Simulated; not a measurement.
# BiBr3 monolayer in a perpendicular field, part 2 of 4

Wanted: the out-of-plane response of the BiBr3 monolayer. A positive field points along +c.

Plane-wave DFT, PBEsol-D3(BJ), built-in PAW (the session's first sound run).

So far. Step 2 (Relaxation): The lattice constant a goes from 6.641 to 7.013 Å.

## Step 3: Atoms held, field 0, start network

A sawtooth potential applies the field, turning back in the middle of the vacuum. With the dipole correction the typed value is the field outside the slab. The induced dipole is small, so the SCF threshold is tight.

The cell differs from the one that the last finished run ended in (c 37.028 → 21.336 Å).

input.yaml

```yaml
crystal:
  lattice:
    - [7.0129947366, 0.0, 0.0]
    - [-3.5064973683, 6.0734315985, 0.0]
    - [0.0, 0.0, 21.3358161242]
  atoms:
    - { symbol: Br, position: [0.661080258, 0.0, 0.4218259076] }
    - { symbol: Br, position: [0.0, 0.661080258, 0.4218259076] }
    - { symbol: Br, position: [0.338919742, 0.338919742, 0.4218259076] }
    - { symbol: Bi, position: [0.3333333333, 0.6666666667, 0.5] }
    - { symbol: Bi, position: [0.6666666667, 0.3333333333, 0.5] }
    - { symbol: Br, position: [0.338919742, 0.0, 0.5781740924] }
    - { symbol: Br, position: [0.0, 0.338919742, 0.5781740924] }
    - { symbol: Br, position: [0.661080258, 0.661080258, 0.5781740924] }
kpoints:
  mp_grid: { grid: [12, 12, 1] }
  band_path:
    path: [[0, 0, 0], [0.5, 0, 0], [0.33333333, 0.33333333, 0], [0, 0, 0]]
    npoints: 16
hamiltonian:
  xc: pbesol
  dispersion: d3bj
scf:
  occupations: { method: fermi_dirac, width: 0.05 }
  convergence: { dr2_threshold: 1.0e-10 }
efield:
  axis: 3
  dipole_correction: true
  ramp_position: 0.97
  ramp_width: 0.06
  amplitude: 0
output:
  dos: { projected: true, e_range: [-6, 5] }
  bader: true
  write_potential: true
  write_density: true
  volumetric_format: npy
  elf: true
```

On the command line:

```sh
$ dft run input.yaml --threads 4 --pin off --max-ram 12288MiB --backend cpu --events-out ev --progress --plain --runs-dir out
```

Numbers of over 12 decimals in the logs are rounded to 6 here.

Output:

```text
[...]
Crystal: 8 atoms, lattice volume = 908.755 Å³
Basis set: ecut = 420 eV, 17813 PW (Γ)
Bands: 44, of which v1, the nominal top of the filled ones, is band 36 counted from 1 (35 counted from 0)
Symmetry: 6 space group operations
k-points: 19 of 144 (time reversal used)
[...]
SCF iter   1: F=—  HF=-40909.810905 eV  |F-HF|=—  |Δ(HF+E_count)|=         —  Δρ=1.25e-3  dr2=3.49e-2  ethr=1.77e-3  p=0.000 e·Å  D=1.48e-14 V/Å  ΔV_dip=-0.00 eV  dr2_dipole=1.31e-8  V_vac-E_F(+/−)=5.57/5.57 eV  ⟨swp⟩=18.8  Hψ=5411  notcnv=0
efield: sawtooth ramp at fractional position 0.9700 (set: `efield.ramp_position`, or a place that a band, a saddle search or an elastic batch's reference lends), width 0.0600; the density the first Hamiltonian is built on has a dipole p = 0.000 e·Å; the dipole correction subtracts the counter field D = 1.48e-14 V/Å, which shifts the + side's vacuum level by -0.00 eV against the − side's; the planar-averaged density in the ramp window peaks in size at 7.1e-7 e/Å³
[...]
SCF iter   2: F=—  HF=-40909.806380 eV  |F-HF|=—  |Δ(HF+E_count)|=   4.52e-3  Δρ=5.13e-4  dr2=1.89e-3  ethr=4.85e-5  p=-0.000 e·Å  D=-2.05e-5 V/Å  ΔV_dip=0.00 eV  dr2_dipole=4.44e-8  V_vac-E_F(+/−)=5.52/5.52 eV  ⟨swp⟩=2.2  Hψ=1368  notcnv=0  defer=38
[...]
SCF iter  10: F=-40909.807314 eV  HF=-40909.807314 eV  |F-HF|=5.09e-11  |Δ(HF+E_count)|=  6.55e-11  Δρ=1.55e-8  dr2=2.49e-12  ethr=1.00e-12  p=0.000 e·Å  D=2.09e-8 V/Å  ΔV_dip=-0.00 eV  dr2_dipole=1.41e-14  V_vac-E_F(+/−)=5.51/5.51 eV  ⟨swp⟩=13.3  Hψ=2489  notcnv=0
SCF 1 converged in 10 iterations: F = -40909.807314 eV  dr2 = 2.49e-12
[...]
NSCF: frozen V_eff on 49 k-points
efield: sawtooth ramp at fractional position 0.9700 (kept from the solve that this one continues, or follows in the run), width 0.0600; the density the first Hamiltonian is built on has a dipole p = 0.000 e·Å; the dipole correction subtracts the counter field D = 2.09e-8 V/Å, which shifts the + side's vacuum level by -0.00 eV against the − side's; the planar-averaged density in the ramp window peaks in size at 4.5e-7 e/Å³
[...]
SCF converged after 10 iterations
Free energy (F): -40909.807314 eV
[...]
Internal energy: -40909.807314 eV  (E = F + TS)
E sigma→0 (E₀):  -40909.807314 eV
Fermi energy:    -2.520859 eV
Dipole field:    D = -0.000000 V/Å  (p = -0.000000 e·Å, saw-weighted, corrected)
Work function:   Φ+ = 5.5126 eV   Φ− = 5.5126 eV
Levels:          The Fermi level and band energies are counted from a zero that moves with the ramp; work functions are not
[...]
--- Band table (eV; the first three rows and the last of 19) ---
  k-point 0: bands = [... 32 lower, -4.5146, -4.5146, -4.2999, -4.2580, -1.1295, -0.3487, -0.3487, 0.0129, ... 4 higher]
  k-point 1: bands = [... 32 lower, -4.5274, -4.5267, -4.2401, -4.2206, -1.0666, -0.3668, -0.3422, -0.0011, ... 4 higher]
  k-point 2: bands = [... 32 lower, -4.5695, -4.5552, -4.2083, -4.1207, -0.9167, -0.3972, -0.3194, -0.0410, ... 4 higher]
  k-point 18: bands = [... 32 lower, -4.5261, -4.5261, -4.3083, -4.3083, -0.6828, -0.6828, -0.3973, 0.0896, ... 4 higher]
--- Bader charges: 8 sites ---
  site symbol  charge [e]  shift [e]
     0     Br     -0.4634     0.0000
     1     Br     -0.4634     0.0000
     2     Br     -0.4634     0.0000
     3     Bi      1.3903     0.0000
     4     Bi      1.3903     0.0000
     5     Br     -0.4634     0.0000
     6     Br     -0.4634     0.0000
     7     Br     -0.4634     0.0000
  estimated error of the sums over rays = 4.5e-4 e
```

Wall time 32 s (4 threads of AMD EPYC 9R14 (Zen 4), shared host); peak memory 2.1 GiB; 2.1 min of CPU time.

Numbers from this step:

* dipole along the normal: -2.71e-7 e·Å
* gap along the path: 2.938 eV
* smallest direct gap along the path: 3.128 eV
* ionisation energy, upper face: 7.059 eV
* electron affinity, upper face: 4.121 eV
* gap, the smaller of path and mesh: 2.938 eV

Running mean over a fixed 2.5 Å (it still follows the layers) of the planar mean; the ramp of the sawtooth is left out. Electron's electrostatic potential energy less the Fermi level against z:

```csv
z (Å),electron's electrostatic potential energy less the Fermi level (eV)
3.0,5.51
3.5,5.51
4.0,5.51
4.5,5.51
5.0,5.51
5.5,5.51
6.0,5.49
6.5,5.42
7.0,5.04
7.5,3.47
8.0,0.999
8.5,-0.891
9.0,-2.45
9.5,-4.52
10.0,-5.18
10.5,-4.23
11.0,-4.53
11.5,-5.23
12.0,-3.87
12.5,-1.86
13.0,-0.386
13.5,1.82
14.0,4.15
14.5,5.24
15.0,5.46
15.5,5.50
16.0,5.51
16.5,5.51
17.0,5.51
17.5,5.51
18.0,5.51
```

The density of states has structure finer than the step of the table below, so its rows give means over 0.25 eV, whole bins alone (the curve runs from -6 to 3.37 eV). Peaks (eV: height): -2.660: 50.4, -2.610: 34.7, -2.200: 82.9, -2.030: 52.4, -1.560: 32.5, 2.190: 29.1, 2.520: 34.7.

The density of states by energy, zero at the Fermi level of the run, which the smearing sets inside the gap; means over each step:

```
energy (eV)  density of states (states/eV a cell)
      -5.50                                     0
      -5.25                                  1.80
      -5.00                                  9.39
      -4.75                                  6.41
      -4.50                                  4.57
      -4.25                                  7.45
      -4.00                                  6.82
      -3.75                                  5.32
      -3.50                                  2.22
      -3.25                                  3.04
      -3.00                                  9.17
      -2.75                                  23.1
      -2.50                                  13.9
      -2.25                                  22.5
      -2.00                                  13.4
      -1.75                                  9.75
      -1.50                                  6.07
      -1.25                                     0
      -1.00                                     0
      -0.75                                     0
      -0.50                                     0
      -0.25                                     0
       0.00                                     0
       0.25                                     0
       0.50                                     0
       0.75                                     0
       1.00                                     0
       1.25                                4.2e-4
       1.50                                 0.922
       1.75                                  6.00
       2.00                                  5.84
       2.25                                  9.50
       2.50                                  11.1
       2.75                                  4.79
       3.00                                  5.56
```

Projected DOS per atom over height of the atomic layer and energy from the Fermi level. Layers: Br3 Bi2 Br3 from below.

Ten even steps from '_' (0.00 states/eV) to '@' (3.14 states/eV), each cell a mean:
```
__::__
..##..
..@@..
..**..
______
______
______
______
______
______
______
--..--
**__**
%%__%%
@@__@@
..__..
::..::
------
..::..
--==--
______
______
```
Columns: height of the atomic layer (Å) from 9 to 12.3; rows upwards: energy from the Fermi level (eV) from -5.96 to 3.31.

The electronic bands at the labelled points (eV, zero at the Fermi level of the run, which the smearing sets inside the gap):

```
  point  band 33  band 34  band 35  band 36  band 37  band 38  band 39  band 40
      Γ    -1.99    -1.99    -1.78    -1.74     1.39     2.17     2.17     2.53
halfway    -2.11    -2.07    -1.67    -1.55     1.75     2.12     2.22     2.45
      M    -2.21    -2.03    -1.78    -1.56     1.92     1.98     2.25     2.50
halfway    -2.10    -2.02    -1.79    -1.66     1.85     1.94     2.17     2.56
      K    -2.01    -2.01    -1.79    -1.79     1.84     1.84     2.12     2.61
halfway    -2.18    -2.01    -1.68    -1.57     1.75     2.20     2.21     2.46
      Γ    -1.99    -1.99    -1.78    -1.74     1.39     2.17     2.17     2.53
```

Valence density in the ca plane at fractional y = 0.333, with atoms of Br and Bi within 0.2 Å of it. It is the smooth field of the valence electrons, not physical close to the nuclei.

Ten steps, logarithmic in the rise over the least value, from '0' (0.0 e/Å³) to '9' (7.1 e/Å³), each cell a mean:
```
00000000000000000000000012455455310000000000
00000000000000000000001112355654210000000000
00000000000000000000111233344443100000000000
00000000000000000000123455433221000000000000
00000000000000000000125788642110000000000000
00000000000000000000136999842100000000000000
00000000000000000000136999852100000000000000
00000000000000000001235888642100000000000000
00000000000000000112234565421100000000000000
00000000000000001234443333211100000000000000
00000000000000001355654321110000000000000000
00000000000000012465555321000000000000000000
00000000000000012564355310000000000000000000
00000000000000002455565310000000000000000000
00000000000000001345553210111110000000000000
00000000000000000123332111123332100000000000
00000000000000000011111111345553200000000000
00000000000000000000000012456555310000000000
00000000000000000000000012464355310000000000
```
Columns run along c (16.0 Å, from fractional 0.09 to 0.84 of the cell), rows up along a (7.0 Å). Atoms in or near the plane, at fractional coordinates: Br at (0.42, 0.34), Bi at (0.50, 0.67), Br at (0.58, 0.00).

ELF in the ca plane at fractional y = 0.333, with atoms of Br and Bi within 0.2 Å of it. It is the smooth field of the valence electrons, not physical close to the nuclei.

Ten even steps from '0' (0.00) to '9' (0.88), each cell a mean:
```
00000000000000000000000015882059974200000000
00000000000000000000000013798799863100000000
00000000000000000000001223468998742000000000
00000000000000000000013444334665420000000000
00000000000000000000124433432111000000000000
00000000000000000000135221442000000000000000
00000000000000000000135221342000000000000000
00000000000000000011124423441000000000000000
00000000000000012455433444421000000000000000
00000000000000135789875333210000000000000000
00000000000000257998898521000000000000000000
00000000000001368982169730000000000000000000
00000000000001368970049840000000000000000000
00000000000001258984379730000000000000000000
00000000000000146899998510023432100000000000
00000000000000024688886201368886521000000000
00000000000000001244542003799999752000000000
00000000000000000000000015896479963100000000
00000000000000000000000026981039974100000000
```
Columns run along c (16.0 Å, from fractional 0.09 to 0.84 of the cell), rows up along a (7.0 Å). Atoms in or near the plane, at fractional coordinates: Br at (0.42, 0.34), Bi at (0.50, 0.67), Br at (0.58, 0.00).

Electrostatic potential energy in the ca plane at fractional y = 0.333, with atoms of Br and Bi within 0.2 Å of it. With pseudopotentials it is smooth inside the atoms' cores, unlike the true potential.

Ten even steps from '0' (-65 eV) to '9' (3 eV), each cell a mean:
```
99999999999999999999999999830005999999999999
99999999999999999999999999873248999999999999
99999999999999999999999888888789999999999999
99999999999999999999998656789999999999999999
99999999999999999999986201479999999999999999
99999999999999999999984000168999999999999999
99999999999999999999983000168999999999999999
99999999999999999999986100379999999999999999
99999999999999999999988655789999999999999999
99999999999999999998888888899999999999999999
99999999999999999963258999999999999999999999
99999999999999999820017999999999999999999999
99999999999999999710006999999999999999999999
99999999999999999830027999999999999999999999
99999999999999999975579999999999999999999999
99999999999999999999999999999999999999999999
99999999999999999999999999986678999999999999
99999999999999999999999999851026999999999999
99999999999999999999999999820004999999999999
```
Columns run along c (16.0 Å, from fractional 0.09 to 0.84 of the cell; values clipped at the 3rd and 97th percentile), rows up along a (7.0 Å). Atoms in or near the plane, at fractional coordinates: Br at (0.42, 0.34), Bi at (0.50, 0.67), Br at (0.58, 0.00).

The gap is 2.94 eV, with the valence edge 7.06 eV and the conduction edge 4.12 eV under the upper vacuum level. Spin-orbit coupling, left out in this run, matters for the bands of elements this heavy.

## Step 4: Single point, field 0.1 V/Å

Changes to input.yaml since step 3:

```diff
@@ -28,8 +28,6 @@
   dipole_correction: true
-  ramp_position: 0.97
-  ramp_width: 0.06
-  amplitude: 0
+  ramp_position: 0.9484
+  ramp_width: 0.1031
+  amplitude: 0.1
 output:
-  dos: { projected: true, e_range: [-6, 5] }
-  bader: true
   write_potential: true
@@ -37,2 +35 @@
   volumetric_format: npy
-  elf: true
```

Output:

```text
[...]
Crystal: 8 atoms, lattice volume = 908.755 Å³
Basis set: ecut = 420 eV, 17813 PW (Γ)
Bands: 44, of which v1, the nominal top of the filled ones, is band 36 counted from 1 (35 counted from 0)
Symmetry: 6 space group operations
k-points: 19 of 144 (time reversal used)
[...]
k-point 0: bands = [... 32 lower, -4.5107, -4.5107, -4.3000, -4.2583, -1.1298, -0.3490, -0.3490, 0.0126, ... 4 higher]
  k-point 1: bands = [... 32 lower, -4.5307, -4.5199, -4.2403, -4.2206, -1.0670, -0.3671, -0.3424, -0.0014, ... 4 higher]
  k-point 2: bands = [... 32 lower, -4.5729, -4.5505, -4.2084, -4.1208, -0.9170, -0.3976, -0.3196, -0.0413, ... 4 higher]
  k-point 18: bands = [... 32 lower, -4.5259, -4.5259, -4.3082, -4.3082, -0.6831, -0.6831, -0.3978, 0.0893, ... 4 higher]
[key lines of the parts left out:]
SCF converged after 11 iterations
Free energy (F): -40909.813099 eV
Fermi energy:    -2.521101 eV
Dipole field:    D = 0.023035 V/Å  (p = 0.115682 e·Å, saw-weighted, corrected)
```

It took 23 s on 4 threads; peak memory 1.8 GiB; 88 s of CPU time.

The dipole is 0.116 e·Å, and the gap 2.938 eV.

## Step 5: Atoms held, field -0.1 V/Å

Changes to input.yaml since step 4:

```diff
@@ -30,3 +30,3 @@
   ramp_width: 0.1031
-  amplitude: 0.1
+  amplitude: -0.1
 output:
```

Output:

```text
[...]
Crystal: 8 atoms, lattice volume = 908.755 Å³
Basis set: ecut = 420 eV, 17813 PW (Γ)
Bands: 44, of which v1, the nominal top of the filled ones, is band 36 counted from 1 (35 counted from 0)
Symmetry: 6 space group operations
k-points: 19 of 144 (time reversal used)
[...]
k-point 0: bands = [... 32 lower, -4.5109, -4.5109, -4.3001, -4.2584, -1.1300, -0.3491, -0.3491, 0.0124, ... 4 higher]
  k-point 1: bands = [... 32 lower, -4.5309, -4.5201, -4.2404, -4.2208, -1.0671, -0.3672, -0.3426, -0.0016, ... 4 higher]
  k-point 2: bands = [... 32 lower, -4.5731, -4.5507, -4.2086, -4.1210, -0.9172, -0.3977, -0.3198, -0.0415, ... 4 higher]
  k-point 18: bands = [... 32 lower, -4.5261, -4.5261, -4.3084, -4.3084, -0.6833, -0.6833, -0.3979, 0.0891, ... 4 higher]
[key lines of the parts left out:]
SCF converged after 11 iterations
Free energy (F): -40909.813099 eV
Fermi energy:    -2.521266 eV
Dipole field:    D = -0.023035 V/Å  (p = -0.115682 e·Å, saw-weighted, corrected)
```

Run time: 23 s. Hardware: 4 threads; peak memory 1.8 GiB; 88 s of CPU time.

The dipole is -0.116 e·Å, and the gap 2.938 eV.

## Step 6: Atoms held, field 0.2 V/Å

Changes to input.yaml since step 5:

```diff
@@ -30,3 +30,3 @@
   ramp_width: 0.1031
-  amplitude: -0.1
+  amplitude: 0.2
 output:
```

Output:

```text
[...]
Crystal: 8 atoms, lattice volume = 908.755 Å³
Basis set: ecut = 420 eV, 17813 PW (Γ)
Bands: 44, of which v1, the nominal top of the filled ones, is band 36 counted from 1 (35 counted from 0)
Symmetry: 6 space group operations
k-points: 19 of 144 (time reversal used)
[...]
k-point 0: bands = [... 32 lower, -4.5012, -4.5012, -4.3004, -4.2592, -1.1310, -0.3500, -0.3500, 0.0115, ... 4 higher]
  k-point 1: bands = [... 32 lower, -4.5307, -4.5104, -4.2410, -4.2209, -1.0681, -0.3682, -0.3435, -0.0025, ... 4 higher]
  k-point 2: bands = [... 32 lower, -4.5783, -4.5418, -4.2089, -4.1213, -0.9182, -0.3988, -0.3207, -0.0425, ... 4 higher]
  k-point 18: bands = [... 32 lower, -4.5254, -4.5254, -4.3082, -4.3082, -0.6843, -0.6843, -0.3993, 0.0884, ... 4 higher]
[key lines of the parts left out:]
SCF converged after 12 iterations
Free energy (F): -40909.830452 eV
Fermi energy:    -2.521996 eV
Dipole field:    D = 0.046075 V/Å  (p = 0.231393 e·Å, saw-weighted, corrected)
```

Run time: 24 s. Hardware: 4 threads; peak memory 1.8 GiB.

The dipole is 0.231 e·Å, and the gap 2.938 eV.

## Step 7: Single point, field -0.2 V/Å

Changes to input.yaml since step 6:

```diff
@@ -30,3 +30,3 @@
   ramp_width: 0.1031
-  amplitude: 0.2
+  amplitude: -0.2
 output:
```

Output:

```text
[...]
Crystal: 8 atoms, lattice volume = 908.755 Å³
Basis set: ecut = 420 eV, 17813 PW (Γ)
Bands: 44, of which v1, the nominal top of the filled ones, is band 36 counted from 1 (35 counted from 0)
Symmetry: 6 space group operations
k-points: 19 of 144 (time reversal used)
[...]
k-point 0: bands = [... 32 lower, -4.5015, -4.5015, -4.3007, -4.2595, -1.1313, -0.3503, -0.3503, 0.0111, ... 4 higher]
  k-point 1: bands = [... 32 lower, -4.5311, -4.5107, -4.2413, -4.2212, -1.0684, -0.3685, -0.3438, -0.0029, ... 4 higher]
  k-point 2: bands = [... 32 lower, -4.5786, -4.5422, -4.2093, -4.1217, -0.9185, -0.3992, -0.3210, -0.0429, ... 4 higher]
  k-point 18: bands = [... 32 lower, -4.5258, -4.5258, -4.3086, -4.3086, -0.6846, -0.6846, -0.3996, 0.0880, ... 4 higher]
[key lines of the parts left out:]
SCF converged after 12 iterations
Free energy (F): -40909.830452 eV
Fermi energy:    -2.522324 eV
Dipole field:    D = -0.046075 V/Å  (p = -0.231393 e·Å, saw-weighted, corrected)
```

Wall time 23 s (4 threads); peak memory 1.8 GiB.

The dipole is -0.231 e·Å, and the gap 2.938 eV.

## Step 8: Single point, field 0.35 V/Å

Changes to input.yaml since step 7:

```diff
@@ -28,6 +28,8 @@
   dipole_correction: true
-  ramp_position: 0.9484
-  ramp_width: 0.1031
-  amplitude: -0.2
+  ramp_position: 0.921
+  ramp_width: 0.158
+  amplitude: 0.35
 output:
+  dos: { projected: true, e_range: [-6, 5] }
+  bader: true
   write_potential: true
@@ -35 +37,2 @@
   volumetric_format: npy
+  elf: true
```

Output:

```text
[...]
Crystal: 8 atoms, lattice volume = 908.755 Å³
Basis set: ecut = 420 eV, 17813 PW (Γ)
Bands: 44, of which v1, the nominal top of the filled ones, is band 36 counted from 1 (35 counted from 0)
Symmetry: 6 space group operations
k-points: 19 of 144 (time reversal used)
[...]
--- Bader charges: 8 sites ---
  site symbol  charge [e]  shift [e]
     0     Br     -0.4825     0.0000
     1     Br     -0.4825     0.0000
     2     Br     -0.4825     0.0000
     3     Bi      1.3899     0.0000
     4     Bi      1.3899     0.0000
     5     Br     -0.4441     0.0000
     6     Br     -0.4441     0.0000
     7     Br     -0.4441     0.0000
  estimated error of the sums over rays = 4.4e-4 e
[key lines of the parts left out:]
SCF converged after 12 iterations
Free energy (F): -40909.878183 eV
Fermi energy:    -2.524863 eV
Dipole field:    D = 0.080653 V/Å  (p = 0.405048 e·Å, saw-weighted, corrected)
```

Run time: 34 s. Hardware: 4 threads; peak memory 2 GiB.

The dipole is 0.405 e·Å, and the gap 2.936 eV.

(Part 2 of 4 ends here.)

[Logs are printed without paths, hosts, clocks, repeated set-up lines and the standing remarks that a program may print on its own settings, such as how far it seeks lower states.]

[Hosts, paths, dates, database ids (printed as entryN), source tags and the programs' standing remarks are cut or masked in the printed files.]

[Maps of the electrostatic potential energy from the program leave out the sawtooth potential of an applied field or a dipole correction, so their vacuum need not be flat; planar profiles and work functions include it.]

[The density of states shown here was stored with 400 of the rows of the run's finer table, so its peaks can read low, often by over a quarter, or be missed, and its means over a window can be off by a tenth or more.]
